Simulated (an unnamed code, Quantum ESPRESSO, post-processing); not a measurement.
# Zr2CO2 MXene, 1 layer in a field-effect set-up, part 5 of 8

Aim: where the induced charge goes and how the bands change when Zr2CO2 MXene, 1 layer is doped by a gate.

Quantum ESPRESSO 7.5; plane-wave DFT, LDA, GBRV ultrasoft pseudopotentials; geometry by the unnamed code with PAW datasets.

So far. Step 7 (Ground state: charge -0.0375 e against a gate): The run needed 17 iterations to bring the estimated error under 1e-07 Ry. Step 8 (Valence density): The density integrates to 40.038 electrons, as the 40.04 of the input ask.

## (11) SCF with pw.x: charge 0.0375 e against a gate

Contents of g2.in:

```
&control
  prefix = 'g2'
  outdir = './out'
  pseudo_dir = './pseudo'
  calculation = 'scf'
  tprnfor = .true.
  tefield = .true.
  dipfield = .true.
  gate = .true.
/
&system
  ibrav = 0
  nat = 5
  ntyp = 3
  ecutwfc = 40
  ecutrho = 200
  occupations = 'smearing'
  smearing = 'fd'
  degauss = 0.004
  edir = 3
  emaxpos = 0.20319
  eopreg = 0.01
  eamp = 0.0
  zgate = 0.21519
  block = .true.
  block_1 = 0.140986
  block_2 = 0.289393
  block_height = 2.0
  tot_charge = 0.0375
  nbnd = 26
/
&electrons
  conv_thr = 1e-07
  mixing_beta = 0.4
  electron_maxstep = 120
  mixing_mode = 'local-TF'
  startingpot = 'file'
/
ATOMIC_SPECIES
  O   15.9990  o_lda_v1.2.uspp.F.UPF
  Zr  91.2240  zr_lda_v1.uspp.F.UPF
  C   12.0110  c_lda_v1.2.uspp.F.UPF
CELL_PARAMETERS angstrom
  3.30646442790344 0.00000000000000 0.00000000000000
  -1.65323221395172 2.86348219127396 -0.00000000000000
  0.00000000000000 -0.00000000000000 26.95294679560000
ATOMIC_POSITIONS crystal
  O   0.333333333333 0.666666666667 0.414028247338
  Zr  0.666666666667 0.333333333333 0.448126982311
  C   -0.000000000000 -0.000000000000 0.499999872189
  Zr  0.333333333333 0.666666666667 0.551873119833
  O   0.666666666667 0.333333333333 0.585971778329
K_POINTS automatic
  12 12 1 0 0 0
```

Started as:

```sh
cp -r out/g1.save out/g2.save
OMP_NUM_THREADS=1 mpirun -n 4 pw.x -nk 4 -in g2.in > g2.out
```

What it wrote:

```text
[banner, memory and clock lines left out]
Program PWSCF v.7.5 starts
[...]
Message from routine setup:
[...]
number of electrons       =        39.96
     number of Kohn-Sham states=           26
     kinetic-energy cutoff     =      40.0000  Ry
     charge density cutoff     =     200.0000  Ry
[...]
number of k points=    19  Fermi-Dirac smearing, width (Ry)=  0.0040
[...]
Dense  grid:    82111 G-vectors     FFT dimensions: (  30,  30, 240)
[...]
The initial density is read from file :
[...]
negative rho (up, down):  1.250E-01 0.000E+00
[...]
Starting wfcs are   38 randomized atomic wfcs
[...]
negative rho (up, down):  1.254E-01 0.000E+00
[...]
estimated scf accuracy    <       0.49181655 Ry
[...]
negative rho (up, down):  1.279E-01 0.000E+00
[...]
estimated scf accuracy    <       0.27783022 Ry
[...]
negative rho (up, down):  1.307E-01 0.000E+00
[...]
estimated scf accuracy    <       0.04512444 Ry
[...]
negative rho (up, down):  1.312E-01 0.000E+00
[...]
estimated scf accuracy    <       0.00621914 Ry
[...]
negative rho (up, down):  1.311E-01 0.000E+00
[...]
estimated scf accuracy    <       0.00280026 Ry
[...]
negative rho (up, down):  1.302E-01 0.000E+00
[...]
estimated scf accuracy    <       0.00103075 Ry
[...]
negative rho (up, down):  1.274E-01 0.000E+00
[...]
estimated scf accuracy    <       0.00076113 Ry
[...]
negative rho (up, down):  1.264E-01 0.000E+00
[...]
estimated scf accuracy    <       0.00037770 Ry
[...]
negative rho (up, down):  1.247E-01 0.000E+00
[...]
estimated scf accuracy    <       0.00032709 Ry
[...]
negative rho (up, down):  1.247E-01 0.000E+00
[...]
estimated scf accuracy    <       0.00022047 Ry
[...]
negative rho (up, down):  1.254E-01 0.000E+00
[...]
estimated scf accuracy    <       0.00014326 Ry
[...]
negative rho (up, down):  1.251E-01 0.000E+00
[...]
estimated scf accuracy    <       0.00009254 Ry
[...]
negative rho (up, down):  1.254E-01 0.000E+00
[...]
estimated scf accuracy    <       0.00004231 Ry
[...]
negative rho (up, down):  1.255E-01 0.000E+00
[...]
estimated scf accuracy    <       0.00001497 Ry
[...]
negative rho (up, down):  1.254E-01 0.000E+00
[...]
estimated scf accuracy    <       0.00001096 Ry
[...]
negative rho (up, down):  1.254E-01 0.000E+00
[...]
estimated scf accuracy    <       0.00000192 Ry
[...]
negative rho (up, down):  1.253E-01 0.000E+00
[...]
estimated scf accuracy    <       0.00000106 Ry
[...]
negative rho (up, down):  1.253E-01 0.000E+00
[...]
Total length         50.4244 bohr
[...]
estimated scf accuracy    <       0.00000019 Ry
[...]
negative rho (up, down):  1.253E-01 0.000E+00
[...]
Computed dipole along edir(3) :
[...]
Dipole                0.3487 Ry au,          0.8864 Debye
        Dipole field          0.0025 Ry au,
        Potential amp.       -0.2566 Ry
        Total length         50.4244 bohr
[...]
the Fermi energy is    -1.6641 ev
!    total energy              =    -270.47500640 Ry
     estimated scf accuracy    <       0.00000007 Ry
     smearing contrib. (-TS)   =      -0.00015510 Ry
     internal energy E=F+TS    =    -270.47485130 Ry
[...]
one-electron contribution =   -3097.56900591 Ry
     hartree contribution      =    1548.73442480 Ry
     xc contribution           =     -53.36878616 Ry
     ewald contribution        =    1326.04801765 Ry
     electric field correction =       0.00088750 Ry
     gate field correction     =       5.67961082 Ry
     convergence has been achieved in  19 iterations
     negative rho (up, down):  1.253E-01 0.000E+00
[...]
Total force =     0.046965     Total SCF correction =     0.001023
[...]
```

This step gave:

- Fermi energy: -1.664 eV

## (12) Density by pp.x

Contents of g2.rho.in:

```
&inputpp
  prefix = 'g2'
  outdir = './out'
  filplot = 'g2.rho.dat'
  plot_num = 0
/
```

Started as:

```sh
OMP_NUM_THREADS=1 mpirun -n 4 pp.x -in g2.rho.in > g2.rho.out
```

This step gave:

- electrons by integration: 39.96 e

## (13) Electrostatic potential

The vacuum level is read from the electrostatic potential (plot_num = 11), averaged over planes.

Contents of g2.pot.in:

```
&inputpp
  prefix = 'g2'
  outdir = './out'
  filplot = 'g2.pot.dat'
  plot_num = 11
/
```

Started as:

```sh
OMP_NUM_THREADS=1 mpirun -n 4 pp.x -in g2.pot.in > g2.pot.out
```

## (14) Bands along a path: charge 0.0375 e against a gate

Contents of g2.bands.in:

```
&control
  prefix = 'g2.bands'
  outdir = './out'
  pseudo_dir = './pseudo'
  calculation = 'bands'
  tefield = .true.
  dipfield = .true.
  gate = .true.
/
&system
  ibrav = 0
  nat = 5
  ntyp = 3
  ecutwfc = 40
  ecutrho = 200
  occupations = 'smearing'
  smearing = 'fd'
  degauss = 0.004
  edir = 3
  emaxpos = 0.20319
  eopreg = 0.01
  eamp = 0.0
  zgate = 0.21519
  block = .true.
  block_1 = 0.140986
  block_2 = 0.289393
  block_height = 2.0
  tot_charge = 0.0375
  nbnd = 26
/
&electrons
  conv_thr = 1e-07
  mixing_beta = 0.4
  electron_maxstep = 120
  mixing_mode = 'local-TF'
/
ATOMIC_SPECIES
  O   15.9990  o_lda_v1.2.uspp.F.UPF
  Zr  91.2240  zr_lda_v1.uspp.F.UPF
  C   12.0110  c_lda_v1.2.uspp.F.UPF
CELL_PARAMETERS angstrom
  3.30646442790344 0.00000000000000 0.00000000000000
  -1.65323221395172 2.86348219127396 -0.00000000000000
  0.00000000000000 -0.00000000000000 26.95294679560000
ATOMIC_POSITIONS crystal
  O   0.333333333333 0.666666666667 0.414028247338
  Zr  0.666666666667 0.333333333333 0.448126982311
  C   -0.000000000000 -0.000000000000 0.499999872189
  Zr  0.333333333333 0.666666666667 0.551873119833
  O   0.666666666667 0.333333333333 0.585971778329
K_POINTS crystal_b
4
  0.0000000000 0.0000000000 0.0000000000 14
  0.5000000000 0.0000000000 0.0000000000 14
  0.3333333333 0.3333333333 0.0000000000 14
  0.0000000000 0.0000000000 0.0000000000 1
```

Started as:

```sh
cp -r out/g2.save out/g2.bands.save
cp out/g2.xml out/g2.bands.xml
OMP_NUM_THREADS=1 mpirun -n 4 pw.x -nk 4 -in g2.bands.in > g2.bands.out
```

What it wrote:

```text
[banner, memory and clock lines left out]
Program PWSCF v.7.5 starts
[citation notice left out]

[...]
Message from routine setup:
[...]
bravais-lattice index     =            0
     lattice parameter (alat)  =       6.2483  a.u.
     unit-cell volume          =    1722.1112 (a.u.)^3
     number of atoms/cell      =            5
     number of atomic types    =            3
     number of electrons       =        39.96
     number of Kohn-Sham states=           26
     kinetic-energy cutoff     =      40.0000  Ry
     charge density cutoff     =     200.0000  Ry
     Exchange-correlation= SLA  PZ   NOGX NOGC
                           (   1   1   0   0   0   0   0)

[...]
PseudoPot. # 1 for O  read from file:
     ./pseudo/o_lda_v1.2.uspp.F.UPF
     Pseudo is Ultrasoft + core correction, Zval =  6.0
     Generated by new atomic code, or converted to UPF format
     Using radial grid of  737 points,  5 beta functions with:
                l(1) =   0
                l(2) =   0
                l(3) =   1
                l(4) =   1
                l(5) =   2
     Q(r) pseudized with  8 coefficients,  rinner =    0.900   0.900   0.900
                                                       0.900   0.900

     PseudoPot. # 2 for Zr read from file:
     ./pseudo/zr_lda_v1.uspp.F.UPF
     Pseudo is Ultrasoft + core correction, Zval = 12.0
     Generated by new atomic code, or converted to UPF format
     Using radial grid of  887 points,  6 beta functions with:
                l(1) =   0
                l(2) =   0
                l(3) =   1
                l(4) =   1
                l(5) =   2
                l(6) =   2
     Q(r) pseudized with  6 coefficients,  rinner =    1.200   1.200   1.200
                                                       1.200   1.200

     PseudoPot. # 3 for C  read from file:
     ./pseudo/c_lda_v1.2.uspp.F.UPF
     Pseudo is Ultrasoft + core correction, Zval =  4.0
     Generated by new atomic code, or converted to UPF format
     Using radial grid of  721 points,  4 beta functions with:
                l(1) =   0
                l(2) =   0
                l(3) =   1
                l(4) =   1
     Q(r) pseudized with  8 coefficients,  rinner =    1.100   1.100   1.100

     atomic species   valence    mass     pseudopotential
     O                 6.00    15.99900     O ( 1.00)
     Zr               12.00    91.22400     Zr( 1.00)
     C                 4.00    12.01100     C ( 1.00)

      6 Sym. Ops. (no inversion) found

                                    s                        frac. trans.

      isym =  1     identity

 cryst.   s( 1) = (     1          0          0      )
                  (     0          1          0      )
                  (     0          0          1      )

 cart.    s( 1) = (  1.0000000  0.0000000  0.0000000 )
                  (  0.0000000  1.0000000  0.0000000 )
                  (  0.0000000  0.0000000  1.0000000 )

      isym =  2     120 deg rotation - cryst. axis [0,0,1]

 cryst.   s( 2) = (     0          1          0      )
                  (    -1         -1          0      )
                  (     0          0          1      )

 cart.    s( 2) = ( -0.5000000 -0.8660254  0.0000000 )
                  (  0.8660254 -0.5000000  0.0000000 )
                  (  0.0000000  0.0000000  1.0000000 )

      isym =  3     120 deg rotation - cryst. axis [0,0,-1]

 cryst.   s( 3) = (    -1         -1          0      )
                  (     1          0          0      )
                  (     0          0          1      )

 cart.    s( 3) = ( -0.5000000  0.8660254  0.0000000 )
                  ( -0.8660254 -0.5000000  0.0000000 )
                  (  0.0000000  0.0000000  1.0000000 )

      isym =  4     inv. 180 deg rotation - cart. axis [1,0,0]

 cryst.   s( 4) = (    -1          0          0      )
                  (     1          1          0      )
                  (     0          0          1      )

 cart.    s( 4) = ( -1.0000000  0.0000000  0.0000000 )
                  (  0.0000000  1.0000000  0.0000000 )
                  (  0.0000000  0.0000000  1.0000000 )

      isym =  5     inv. 180 deg rotation - cryst. axis [0,1,0]

 cryst.   s( 5) = (     1          1          0      )
                  (     0         -1          0      )
                  (     0          0          1      )

 cart.    s( 5) = (  0.5000000  0.8660254  0.0000000 )
                  (  0.8660254 -0.5000000  0.0000000 )
                  (  0.0000000  0.0000000  1.0000000 )

      isym =  6     inv. 180 deg rotation - cryst. axis [1,1,0]

 cryst.   s( 6) = (     0         -1          0      )
                  (    -1          0          0      )
                  (     0          0          1      )

 cart.    s( 6) = (  0.5000000 -0.8660254  0.0000000 )
                  ( -0.8660254 -0.5000000  0.0000000 )
                  (  0.0000000  0.0000000  1.0000000 )

[...]
number of k points=    43  Fermi-Dirac smearing, width (Ry)=  0.0040
[...]
Dense  grid:    82111 G-vectors     FFT dimensions: (  30,  30, 240)

     Smooth grid:    59053 G-vectors     FFT dimensions: (  25,  25, 216)

     Adding charged plate to compensate the charge of the system - add_gatefield
     see PRB 89, 245406 (2014), works only for 2D systems perpendicular to z
                                i.e. 3rd lattice vector is (0,0,c)

        prefactor of the potential in [Ha a.u.]:     0.006969
               position of the gate within cell:     0.21519
         ion-gate + gate-gate contribution to the total energy:     5.679611
                         gate-gate contribution:     0.002218

        Adding potential to prevent charge spilling into region of the gate
        Potential is linearly increased and decreased within the first/last eopreg of block_size
        block_size =  0.14841 in units of unit cell length
        block_height =  2.00000 in Ry

     The potential is recalculated from file :
     ./out/g2.bands.save/charge-density

     negative rho (up, down):  1.253E-01 0.000E+00

     Adding external electric field

     Computed dipole along edir(3) :
        Elec. dipole         -3.0908 Ry au,         -7.8559 Debye
        Ion. dipole          -3.0882 Ry au,         -7.8495 Debye
        Dipole                0.3487 Ry au,          0.8864 Debye
        Dipole field          0.0025 Ry au,

        Potential amp.       -0.2566 Ry
        Total length         50.4244 bohr

     Starting wfcs are   38 randomized atomic wfcs

     Band Structure Calculation
     Davidson diagonalization with overlap

     Computing kpt #:     1  of    11 on this pool

     Computing kpt #:     2  of    11 on this pool

     Computing kpt #:     3  of    11 on this pool

     Computing kpt #:     4  of    11 on this pool

     Computing kpt #:     5  of    11 on this pool

     Computing kpt #:     6  of    11 on this pool

     Computing kpt #:     7  of    11 on this pool

     Computing kpt #:     8  of    11 on this pool

     Computing kpt #:     9  of    11 on this pool

     Computing kpt #:    10  of    11 on this pool

     Computing kpt #:    11  of    11 on this pool

     ethr =  2.50E-10,  avg # of iterations = 48.0

     End of band structure calculation

          k = 0.0000 0.0000 0.0000 (  7375 PWs)   bands (ev):

   -50.1386 -50.0618 -28.5391 -28.1869 -27.9547 -27.9547 -27.8817 -27.8817
   -19.3297 -19.1495 -10.9631  -6.6601  -6.4134  -6.4134  -6.0610  -6.0610
    -5.5874  -2.6579  -1.5027  -1.5027   0.2885   0.2885   0.7614   1.7011
     1.7011   2.7446

          k = 0.0357 0.0206 0.0000 (  7383 PWs)   bands (ev):

   -50.1376 -50.0608 -28.5358 -28.1888 -27.9644 -27.9571 -27.8931 -27.8836
   -19.3214 -19.1423 -10.9656  -6.6537  -6.4079  -6.4006  -6.0705  -6.0513
    -5.5666  -2.6306  -1.6213  -1.5601   0.3228   0.3584   0.7500   1.7063
     1.7429   2.7305

[...]
```

This step gave:

| Property | Result |
| --- | --- |
| valence top, on the run's zero | -1.503 eV |
| conduction bottom, on the run's zero | -0.5559 eV |
| gap by band count | 0.9468 eV |

Band numbers count within the set of bands kept for display. The electronic bands at the labelled points (eV, zero at the Fermi level; # counts the bands kept):

```
  point     #6     #7     #8     #9   #10   #11   #12   #13
      Γ  -3.92  -0.99   0.16   0.16  1.95  1.95  2.43  3.37
halfway  -3.51  -2.08  -0.88  -0.84  1.43  3.20  3.29  4.01
      M  -3.18  -2.63  -1.15  -0.86  1.11  3.29  4.05  4.39
halfway  -3.25  -2.48  -1.67  -1.37  1.81  3.31  3.48  4.08
      K  -3.43  -2.10  -2.06  -2.01  2.25  3.11  3.23  3.98
halfway  -3.59  -2.06  -1.45  -0.93  1.78  2.94  3.70  3.76
      Γ  -3.92  -0.99   0.16   0.16  1.95  1.95  2.43  3.37
```

An edge by band count lies at the Fermi level or within reach of the smearing, so that band is partly filled.

Along this path the valence top lies at Γ and the conduction bottom at M.

## (15) Induced charge

Table of planar mean by z:

z (Å), planar mean (e/Å³) and a bar from the least value:
```
      6.0    0.00000 ###########################
      6.5    0.00000 ###########################
      7.0    0.00000 ###########################
      7.5   -0.00001 ###########################
      8.0   -0.00002 ###########################
      8.5   -0.00005 ###########################
      9.0   -0.00018 #########################
      9.5   -0.00060 #####################
     10.0   -0.00155 ##########
     10.5   -0.00249 
     11.0   -0.00128 #############
     11.5   -0.00090 #################
     12.0    0.00024 ##############################
     12.5   -0.00007 ###########################
     13.0   -0.00031 ########################
     13.5   -0.00095 #################
     14.0    0.00005 ############################
     14.5    0.00022 ##############################
     15.0    0.00013 #############################
     15.5    0.00006 ############################
     16.0   -0.00011 ##########################
     16.5    0.00001 ############################
     17.0    0.00001 ############################
     17.5    0.00000 ###########################
     18.0    0.00000 ###########################
     18.5    0.00000 ###########################
```

Running integral, electrons below z against z:

z (Å), running integral, electrons below z (e/Å²) and a bar from the least value:
```
        6    0.00000 ##############################
        7    0.00000 ##############################
        8   -0.00001 ##############################
        9   -0.00009 #############################
       10   -0.00085 ########################
       11   -0.00287 #########
       12   -0.00355 ####
       13   -0.00364 ###
       14   -0.00412 
       15   -0.00394 #
       16   -0.00397 #
       17   -0.00396 #
       18   -0.00396 #
       19   -0.00396 #
       20   -0.00396 #
       21   -0.00396 #
       22   -0.00396 #
       23   -0.00396 #
       24   -0.00396 #
       25   -0.00396 #
       26   -0.00396 #
```

(Part 5 of 8 ends here.)

[Logs are printed without paths, hosts, clocks, repeated set-up lines and the standing remarks that a program may print on its own settings, such as how far it seeks lower states.]

[Hosts, paths, dates, database ids (printed as entryN), source tags and the programs' standing remarks are cut or masked in the printed files.]

[Maps of the electrostatic potential energy from the unnamed code leave out the sawtooth potential of an applied field or a dipole correction, so their vacuum need not be flat; planar profiles and work functions include it.]
